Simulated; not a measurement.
# Honeycomb SnS bilayer (AA') in a perpendicular field, part 2 of 4

What dipole does a perpendicular field induce in the honeycomb SnS bilayer (AA'), and does the gap follow? A positive field points along +c.

Plane-wave DFT, PBEsol-D3(BJ), built-in PAW (the session's first sound run).

So far. Step 2 (Relaxing the slab): The lattice constant a goes from 3.750 to 3.626 Å.

## Step 3: Atoms held, field 0

A sawtooth potential applies the field, turning back in the middle of the vacuum. With the dipole correction the typed value is the field outside the slab. The induced dipole is small, so the SCF threshold is tight.

The cell differs from the one that the last finished run ended in (c 35.640 → 24.619 Å).

The input, input.yaml:

```yaml
crystal:
  lattice:
    - [3.6258246836, 0.0, 0.0]
    - [-1.8129123418, 3.1400562856, 0.0]
    - [0.0, 0.0, 24.6185964032]
  atoms:
    - { symbol: S, position: [0.6666666667, 0.3333333333, 0.3655772999] }
    - { symbol: Sn, position: [0.3333333333, 0.6666666667, 0.4259794938] }
    - { symbol: S, position: [0.3333333333, 0.6666666667, 0.5738047145] }
    - { symbol: Sn, position: [0.6666666667, 0.3333333333, 0.6344227001] }
kpoints:
  mp_grid: { grid: [12, 12, 1] }
  band_path:
    path: [[0, 0, 0], [0.5, 0, 0], [0.33333333, 0.33333333, 0], [0, 0, 0]]
    npoints: 16
hamiltonian:
  xc: pbesol
  dispersion: d3bj
scf:
  occupations: { method: fermi_dirac, width: 0.02585 }
  convergence: { dr2_threshold: 1.0e-10 }
efield:
  axis: 3
  dipole_correction: true
  ramp_position: 0.97
  ramp_width: 0.06
  amplitude: 0
output:
  dos: { projected: true, e_range: [-6, 5] }
  bader: true
  write_potential: true
  write_density: true
  volumetric_format: npy
  elf: true
```

Started as:

```bash
> dft run input.yaml --threads 4 --pin off --max-ram 6144MiB --backend cpu --events-out ev --progress --plain --runs-dir out
```

Numbers of over 12 decimals in the logs are rounded to 6 here.

What it wrote:

```text
[...]
Crystal: 4 atoms, lattice volume = 280.290 Å³
Basis set: ecut = 420 eV, 5387 PW (Γ)
Bands: 24, of which v1, the nominal top of the filled ones, is band 20 counted from 1 (19 counted from 0)
Symmetry: 6 space group operations
[...]
k-points: 19 of 144 (time reversal used)
[...]
SCF iter   1: F=—  HF=-13671.312700 eV  |F-HF|=—  |Δ(HF+E_count)|=         —  Δρ=3.90e-3  dr2=1.37e-1  ethr=1.77e-3  p=0.133 e·Å  D=8.57e-2 V/Å  ΔV_dip=-2.11 eV  dr2_dipole=2.24e-2  V_vac-E_F(+/−)=3.73/5.84 eV  ⟨swp⟩=9.7  Hψ=2780  notcnv=0
efield: sawtooth ramp at fractional position 0.9700 (set: `efield.ramp_position`, or a place that a band, a saddle search or an elastic batch's reference lends), width 0.0600; the density the first Hamiltonian is built on has a dipole p = 0.133 e·Å; the dipole correction subtracts the counter field D = 8.57e-2 V/Å, which shifts the + side's vacuum level by -2.11 eV against the − side's; the planar-averaged density in the ramp window peaks in size at 6.3e-6 e/Å³
[...]
SCF iter   2: F=—  HF=-13671.404429 eV  |F-HF|=—  |Δ(HF+E_count)|=   9.17e-2  Δρ=5.65e-3  dr2=7.13e-1  ethr=3.43e-4  p=0.001 e·Å  D=5.94e-4 V/Å  ΔV_dip=-0.01 eV  dr2_dipole=2.80e-1  V_vac-E_F(+/−)=4.98/4.99 eV  ⟨swp⟩=4.0  Hψ=1123  notcnv=0  recentre
[...]
SCF iter  12: F=-13671.284212 eV  HF=-13671.284212 eV  |F-HF|=2.73e-11  |Δ(HF+E_count)|=  1.02e-10  Δρ=7.22e-8  dr2=5.25e-11  ethr=1.00e-12  p=0.108 e·Å  D=6.99e-2 V/Å  ΔV_dip=-1.72 eV  dr2_dipole=1.86e-11  V_vac-E_F(+/−)=4.11/5.83 eV  ⟨swp⟩=3.7  Hψ=1138  notcnv=0
SCF 1 converged in 12 iterations: F = -13671.284212 eV  dr2 = 5.25e-11
[...]
NSCF: frozen V_eff on 49 k-points
efield: sawtooth ramp at fractional position 0.9700 (kept from the solve that this one continues, or follows in the run), width 0.0600; the density the first Hamiltonian is built on has a dipole p = 0.108 e·Å; the dipole correction subtracts the counter field D = 6.99e-2 V/Å, which shifts the + side's vacuum level by -1.72 eV against the − side's; the planar-averaged density in the ramp window peaks in size at 5.3e-8 e/Å³
[...]
SCF converged after 12 iterations
Free energy (F): -13671.284212 eV
[...]
Internal energy: -13671.284212 eV  (E = F + TS)
E sigma→0 (E₀):  -13671.284212 eV
Fermi energy:    -0.366652 eV
Dipole field:    D = 0.069890 V/Å  (p = 0.108258 e·Å, saw-weighted, corrected)
Work function:   Φ+ = 4.1087 eV   Φ− = 5.8293 eV
Levels:          The Fermi level and band energies are counted from a zero that moves with the ramp; work functions are not
[...]
--- Band table (eV; the first three rows and the last of 19) ---
  k-point 0: bands = [... 16 lower, -2.2529, -1.4713, -1.4713, -1.3186, 1.1429, 2.2132, 3.4801, 3.9413]
  k-point 1: bands = [... 16 lower, -2.3504, -1.9671, -1.5694, -1.2264, 1.4951, 2.5382, 3.4860, 3.6491]
  k-point 2: bands = [... 16 lower, -2.5977, -2.4632, -1.8180, -1.1148, 1.7946, 2.6224, 2.9281, 3.8243]
  k-point 18: bands = [... 16 lower, -4.1924, -3.2948, -2.3232, -1.4802, 0.2439, 1.1496, 2.1646, 2.8162]
--- Bader charges: 4 sites ---
  site symbol  charge [e]  shift [e]
     0      S     -0.7840     0.0008
     1     Sn      0.8148     0.0008
     2      S     -0.8079     0.0009
     3     Sn      0.7771     0.0009
  estimated error of the sums over rays = 3.1e-4 e
```

It took 14 s on 4 threads of Arm Neoverse V2, shared host; peak memory 0.58 GiB.

In the SCF lines HF is the Harris–Foulkes energy and dr2 the Hartree energy of the density residual, in eV; the loop may stop once dr2 is under the threshold and the program's other checks hold. Hψ counts applications of the Hamiltonian.

This step gave:

- gap on the k-mesh: 1.262 eV
- dipole along the normal: 0.1083 e·Å
- gap along the path: 1.262 eV
- smallest direct gap along the path: 1.701 eV
- step between the vacuum levels: -1.721 eV
- ionisation energy, upper face: 4.760 eV
- electron affinity, upper face: 3.498 eV
- ionisation energy, lower face: 6.480 eV
- gap, the smaller of path and mesh: 1.262 eV

Running mean over a fixed 2.6 Å (it still follows the layers) of the planar mean; the ramp of the sawtooth is left out. The electron's electrostatic potential energy less the Fermi level by z:

```tsv
z (Å)	electron's electrostatic potential energy less the Fermi level (eV)
4	5.83
5	5.83
6	5.80
7	5.27
8	1.61
9	-2.36
10	-3.89
11	-0.869
12	1.84
13	0.993
14	-2.78
15	-4.69
16	-2.09
17	1.08
18	3.62
19	4.07
20	4.11
21	4.11
```

The density of states has structure finer than the step of the table below, so its rows give means over 0.2 eV, whole bins alone (the curve runs from -6 to 2.6 eV). Peaks (eV: height): -4.54: 7.83, -3.71: 7.21, -2.99: 6.06, -1.97: 10.3, -1.84: 11.5, -0.68: 9.97, 1.69: 4.44.

Density of states against energy, zero at the Fermi level of the run, which the smearing sets inside the gap; means over each step:

```tsv
energy (eV)	density of states (states/eV a cell)
-5.4	0
-5.2	0.0136
-5.0	0.399
-4.8	0.612
-4.6	4.21
-4.4	2.04
-4.2	1.51
-4.0	1.78
-3.8	4.40
-3.6	4.21
-3.4	2.10
-3.2	2.62
-3.0	3.88
-2.8	2.14
-2.6	2.08
-2.4	2.58
-2.2	3.87
-2.0	6.39
-1.8	3.63
-1.6	0.737
-1.4	0.922
-1.2	2.34
-1.0	2.14
-0.8	3.78
-0.6	1.56
-0.4	0
-0.2	0
0.0	0
0.2	0
0.4	0
0.6	0.294
0.8	2.71
1.0	1.81
1.2	1.13
1.4	1.27
1.6	2.94
1.8	3.02
2.0	2.18
2.2	1.57
2.4	0.621
```

Projected DOS per atom over height of the atomic layer and energy from the Fermi level. Layers: S Sn S Sn from below.

Ten even steps from '_' (0.00 states/eV) to '@' (1.75 states/eV), each cell a mean:
```
__::__::
..--..--
==**..--
____..--
____==**
________
________
________
##++....
****____
--..____
++..@@@@
**::**==
++..==__
##::**..
**::==..
**--##::
....==..
____@@++
____..__
________
________
```
Columns: height of the atomic layer (Å) from 9 to 15.6 (not evenly spaced); rows upwards: energy from the Fermi level (eV) from -5.96 to 2.59.

Electronic bands along the path, in eV, zero at the Fermi level of the run, which the smearing sets inside the gap:

```tsv
point	band 17	band 18	band 19	band 20	band 21	band 22	band 23	band 24
Γ	-1.89	-1.10	-1.10	-0.95	1.51	2.58	3.85	4.31
halfway	-2.53	-1.94	-1.76	-0.68	1.51	2.34	3.19	4.26
M	-3.05	-2.32	-2.28	-1.40	0.67	1.41	2.66	3.60
halfway	-3.73	-2.93	-2.12	-1.22	0.89	1.72	2.88	3.53
K	-3.83	-2.93	-1.96	-1.11	0.61	1.52	2.53	3.18
halfway	-3.22	-2.45	-1.85	-0.65	1.82	2.56	3.34	3.65
Γ	-1.89	-1.10	-1.10	-0.95	1.51	2.58	3.85	4.31
```

Electrostatic potential energy in the ca plane at fractional y = 0.333, with atoms of S and Sn within 0.2 Å of it. With pseudopotentials it is smooth inside the atoms' cores, unlike the true potential.

Ten even steps from '0' (-25 eV) to '9' (5 eV), each cell a mean:
```
99999999999999999986457778899999998763235799
99999999999999999850004788999999998624762689
99999999999999999820001789999999998528994489
99999999999999999830002789999999998627983589
99999999999999999962125788899999998742433789
99999999999999999998777767889999988775457899
99999999999999999999987555789999887788888999
99999999999999999999987545789999877788888999
99999999999999999999887666789999988777778899
```
Columns run along c (16.0 Å, from fractional 0.07 to 0.72 of the cell; values clipped at the 3rd and 97th percentile), rows up along a (3.6 Å). Atoms in or near the plane, at fractional coordinates: S at (0.37, 0.67), Sn at (0.63, 0.67).

ELF in the ca plane at fractional y = 0.333, with atoms of S and Sn within 0.2 Å of it. It is the smooth field of the valence electrons, not physical close to the nuclei.

Values, 5 rows by 16 columns, each cell a mean:
```
0.00 0.00 0.00 0.00 0.02 0.27 0.77 0.79 0.53 0.24 0.09 0.10 0.32 0.25 0.36 0.73
0.00 0.00 0.00 0.00 0.03 0.42 0.88 0.34 0.59 0.10 0.02 0.02 0.11 0.14 0.15 0.75
0.00 0.00 0.00 0.00 0.02 0.28 0.78 0.77 0.54 0.22 0.09 0.09 0.30 0.24 0.34 0.73
0.00 0.00 0.00 0.00 0.00 0.04 0.23 0.39 0.29 0.45 0.27 0.34 0.69 0.41 0.29 0.27
0.00 0.00 0.00 0.00 0.00 0.03 0.18 0.34 0.28 0.46 0.28 0.36 0.71 0.41 0.26 0.22
```
Columns run along c (16.0 Å, from fractional 0.07 to 0.72 of the cell), rows up along a (3.6 Å). Atoms in or near the plane, at fractional coordinates: S at (0.37, 0.67), Sn at (0.63, 0.67).

Valence density in the ca plane at fractional y = 0.333, with atoms of S and Sn within 0.2 Å of it. It is the smooth field of the valence electrons, not physical close to the nuclei.

Ten steps, logarithmic in the rise over the least value, from '0' (0 e/Å³) to '9' (13 e/Å³), each cell a mean:
```
00000000000000000123333211100000011223432100
00000000000000000234444211000000001236775210
00000000000000001244244310000000001258996310
00000000000000001244444311000000001247985310
00000000000000000134443211000000011235653210
00000000000000000012322221100000112222322100
00000000000000000001112222110000122221111000
00000000000000000000111222210000122221110000
00000000000000000011222222110000122222211000
```
Columns run along c (16.0 Å, from fractional 0.07 to 0.72 of the cell), rows up along a (3.6 Å). Atoms in or near the plane, at fractional coordinates: S at (0.37, 0.67), Sn at (0.63, 0.67).

The gap is 1.26 eV, with the valence edge 4.76 eV and the conduction edge 3.50 eV under the upper vacuum level.

## Step 4: Single point, field 0.1 V/Å

input.yaml: that of step 3 with these lines changed.

```diff
@@ -26,6 +26,4 @@
   ramp_width: 0.06
-  amplitude: 0
+  amplitude: 0.1
 output:
-  dos: { projected: true, e_range: [-6, 5] }
-  bader: true
   write_potential: true
@@ -33,2 +31 @@
   volumetric_format: npy
-  elf: true
```

What it wrote:

```text
[...]
Crystal: 4 atoms, lattice volume = 280.290 Å³
Basis set: ecut = 420 eV, 5387 PW (Γ)
Bands: 24, of which v1, the nominal top of the filled ones, is band 20 counted from 1 (19 counted from 0)
Symmetry: 6 space group operations
[...]
k-points: 19 of 144 (time reversal used)
[...]
--- Band table (eV; the first three rows and the last of 19) ---
  k-point 0: bands = [... 16 lower, -2.1953, -1.4985, -1.4985, -1.3271, 1.2128, 2.1959, 3.7681, 4.0010]
  k-point 1: bands = [... 16 lower, -2.2928, -1.9955, -1.5965, -1.2343, 1.5693, 2.5213, 3.5698, 3.9109]
  k-point 2: bands = [... 16 lower, -2.5401, -2.4156, -1.8450, -1.1228, 1.8660, 2.6251, 2.9830, 3.8077]
  k-point 18: bands = [... 16 lower, -4.1393, -3.3257, -2.2587, -1.4982, 0.3008, 1.1336, 2.2304, 2.8055]
[key lines of the parts left out:]
SCF converged after 17 iterations
Free energy (F): -13671.297660 eV
Fermi energy:    -0.342930 eV
Dipole field:    D = 0.103728 V/Å  (p = 0.160672 e·Å, saw-weighted, corrected)
```

The job ended after 8.4 s (4 threads; peak memory 0.54 GiB; 32 s of CPU time).

The dipole is 0.161 e·Å, 0.0524 e·Å from its value without field, and the gap 1.328 eV.

## Step 5: Atoms held, field -0.1 V/Å

input.yaml: that of step 4 with these lines changed.

```diff
@@ -26,3 +26,3 @@
   ramp_width: 0.06
-  amplitude: 0.1
+  amplitude: -0.1
 output:
```

What it wrote:

```text
[...]
Crystal: 4 atoms, lattice volume = 280.290 Å³
Basis set: ecut = 420 eV, 5387 PW (Γ)
Bands: 24, of which v1, the nominal top of the filled ones, is band 20 counted from 1 (19 counted from 0)
Symmetry: 6 space group operations
[...]
k-points: 19 of 144 (time reversal used)
[...]
--- Band table (eV; the first three rows and the last of 19) ---
  k-point 0: bands = [... 16 lower, -2.3103, -1.4467, -1.4467, -1.3104, 1.0711, 2.2290, 3.1606, 3.8819]
  k-point 1: bands = [... 16 lower, -2.4077, -1.9413, -1.5448, -1.2188, 1.4184, 2.5530, 3.2669, 3.4890]
  k-point 2: bands = [... 16 lower, -2.6550, -2.5117, -1.7935, -1.1072, 1.7212, 2.6035, 2.8803, 3.6978]
  k-point 18: bands = [... 16 lower, -4.2455, -3.2665, -2.3872, -1.4644, 0.1862, 1.1645, 2.0989, 2.8237]
[key lines of the parts left out:]
SCF converged after 18 iterations
Free energy (F): -13671.276019 eV
Fermi energy:    -0.390944 eV
Dipole field:    D = 0.035870 V/Å  (p = 0.055562 e·Å, saw-weighted, corrected)
```

Wall time 8.8 s (4 threads); peak memory 0.54 GiB.

The dipole is 0.0556 e·Å, -0.0527 e·Å from its value without field, and the gap 1.195 eV.

## Step 6: Single point, field 0.5 V/Å

input.yaml: that of step 5 with these lines changed.

```diff
@@ -26,3 +26,3 @@
   ramp_width: 0.06
-  amplitude: -0.1
+  amplitude: 0.5
 output:
```

What it wrote:

```text
[...]
Crystal: 4 atoms, lattice volume = 280.290 Å³
Basis set: ecut = 420 eV, 5387 PW (Γ)
Bands: 24, of which v1, the nominal top of the filled ones, is band 20 counted from 1 (19 counted from 0)
Symmetry: 6 space group operations
[...]
k-points: 19 of 144 (time reversal used)
[...]
--- Band table (eV; the first three rows and the last of 19) ---
  k-point 0: bands = [... 16 lower, -1.9639, -1.6300, -1.6300, -1.3553, 1.4680, 2.1192, 3.3724, 4.2404]
  k-point 1: bands = [... 16 lower, -2.1264, -2.0614, -1.7279, -1.2616, 1.8403, 2.4421, 3.4663, 3.8178]
  k-point 2: bands = [... 16 lower, -2.3087, -2.2477, -1.9762, -1.1482, 2.1317, 2.5670, 3.2081, 3.6573]
  k-point 18: bands = [... 16 lower, -3.9289, -3.4726, -1.9977, -1.5897, 0.5062, 1.0715, 2.4912, 2.7341]
[key lines of the parts left out:]
SCF converged after 17 iterations
Free energy (F): -13671.403544 eV
Fermi energy:    -0.254909 eV
Dipole field:    D = 0.237755 V/Å  (p = 0.368277 e·Å, saw-weighted, corrected)
```

It took 8.4 s on 4 threads; peak memory 0.54 GiB; 32 s of CPU time.

The dipole is 0.368 e·Å, 0.260 e·Å from its value without field, and the gap 1.566 eV.

## Step 7: Atoms held, field -0.3 V/Å

input.yaml: that of step 6 with these lines changed.

```diff
@@ -26,4 +26,6 @@
   ramp_width: 0.06
-  amplitude: 0.5
+  amplitude: -0.3
 output:
+  dos: { projected: true, e_range: [-6, 5] }
+  bader: true
   write_potential: true
@@ -31 +33,2 @@
   volumetric_format: npy
+  elf: true
```

What it wrote:

```text
[...]
Crystal: 4 atoms, lattice volume = 280.290 Å³
Basis set: ecut = 420 eV, 5387 PW (Γ)
Bands: 24, of which v1, the nominal top of the filled ones, is band 20 counted from 1 (19 counted from 0)
Symmetry: 6 space group operations
[...]
k-points: 19 of 144 (time reversal used)
[...]
k-point 2: bands = [... 16 lower, -2.7685, -2.6077, -1.7527, -1.0945, 1.5658, 2.4726, 2.7931, 3.0268]
  k-point 18: bands = [... 16 lower, -4.3514, -3.2184, -2.5133, -1.4401, 0.0694, 1.1892, 1.9680, 2.8282]
--- Bader charges: 4 sites ---
  site symbol  charge [e]  shift [e]
     0      S     -0.7665     0.0008
     1     Sn      0.8070     0.0008
     2      S     -0.7986     0.0009
     3     Sn      0.7580     0.0009
  estimated error of the sums over rays = 3.1e-4 e
[key lines of the parts left out:]
SCF converged after 15 iterations
Free energy (F): -13671.275515 eV
Fermi energy:    -0.441486 eV
Dipole field:    D = -0.032761 V/Å  (p = -0.050746 e·Å, saw-weighted, corrected)
```

Run time: 15 s. Hardware: 4 threads; peak memory 0.57 GiB; 58 s of CPU time.

The dipole is -0.0507 e·Å, -0.159 e·Å from its value without field, and the gap 1.062 eV.

## Step 8: Response, atoms held

This step: plane-wave DFT, PBEsol-D3(BJ), built-in PAW; response to a field along the normal, atoms held.

The dipoles give the slope, and the difference of two potentials shows where the field is screened.

Numbers from this step:

- equivalent conductor thickness p/(ε₀AE): 8.353 Å
- distance between the outer atoms: 6.619 Å

The dipole of the cell by applied field:

```tsv
applied field (V/Å)	dipole of the cell (e·Å)
-0.300	-0.0507
-0.100	0.0556
0.000	0.108
0.100	0.161
0.500	0.368
```

Local field over the applied field, running mean. From the potentials at -0.1 and 0.1 V/Å; running mean over 2.5 Å. Local field over applied field against z:

```tsv
z (Å)	local field over applied field
4.5	0.999
5.0	0.997
5.5	0.991
6.0	0.975
6.5	0.930
7.0	0.835
7.5	0.683
8.0	0.503
8.5	0.321
9.0	0.168
9.5	0.0751
10.0	0.0442
10.5	0.0617
11.0	0.126
11.5	0.207
12.0	0.268
12.5	0.288
13.0	0.266
13.5	0.202
14.0	0.117
14.5	0.0483
15.0	0.0282
15.5	0.0554
16.0	0.140
16.5	0.282
17.0	0.451
17.5	0.625
18.0	0.784
18.5	0.895
19.0	0.956
19.5	0.982
20.0	0.993
20.5	0.998
```

Electrons, planar mean, per unit field. The induced electron density by z:

z (Å), induced electron density (e/Å³ per V/Å) and a bar from the least value:
```
      4.5    0.00000 ##############
      5.0    0.00001 ###############
      5.5    0.00004 ###############
      6.0    0.00011 ###############
      6.5    0.00033 ################
      7.0    0.00091 ##################
      7.5    0.00218 ########################
      8.0    0.00353 ##############################
      8.5    0.00257 ##########################
      9.0    0.00112 ###################
      9.5    0.00029 ################
     10.0   -0.00036 #############
     10.5   -0.00053 ############
     11.0   -0.00010 ##############
     11.5   -0.00172 #######
     12.0   -0.00178 #######
     12.5   -0.00029 #############
     13.0    0.00163 ######################
     13.5    0.00223 ########################
     14.0    0.00063 #################
     14.5    0.00033 ################
     15.0   -0.00001 ##############
     15.5   -0.00063 ############
     16.0   -0.00047 ############
     16.5   -0.00211 #####
     17.0   -0.00329 
     17.5   -0.00245 ####
     18.0   -0.00126 #########
     18.5   -0.00055 ############
     19.0   -0.00022 ##############
     19.5   -0.00008 ##############
     20.0   -0.00003 ##############
     20.5   -0.00001 ##############
```

The smaller of the gaps on the path and on the k-mesh, counted as 0 under 0.03 eV. Table of gap by applied field:

```tsv
applied field (V/Å)	gap (eV)
-0.300	1.06
-0.100	1.19
0.000	1.26
0.100	1.33
0.500	1.57
```

By hand: between -0.1 and 0.1 V/Å the dipole changes by 0.1051 e·Å, a slope of 0.5256 e·Å²/V. A perfect conductor of thickness t has p = ε₀AEt, so t = 180.95 × 0.5256 / 11.385 = 8.35 Å (e/ε₀ = 180.95 V·Å, A in Å²).

The induced dipole is that of a conductor 8.35 Å thick.

(Continued in part 3 of 4.)

[Logs are printed without paths, hosts, clocks, repeated set-up lines and the standing remarks that a program may print on its own settings, such as how far it seeks lower states.]

[Hosts, paths, dates, database ids (printed as entryN), source tags and the programs' standing remarks are cut or masked in the printed files.]

[Maps of the electrostatic potential energy from the program leave out the sawtooth potential of an applied field or a dipole correction, so their vacuum need not be flat; planar profiles and work functions include it.]

[The density of states shown here was stored with 400 of the rows of the run's finer table, so its peaks can read low, often by over a quarter, or be missed, and its means over a window can be off by a tenth or more.]
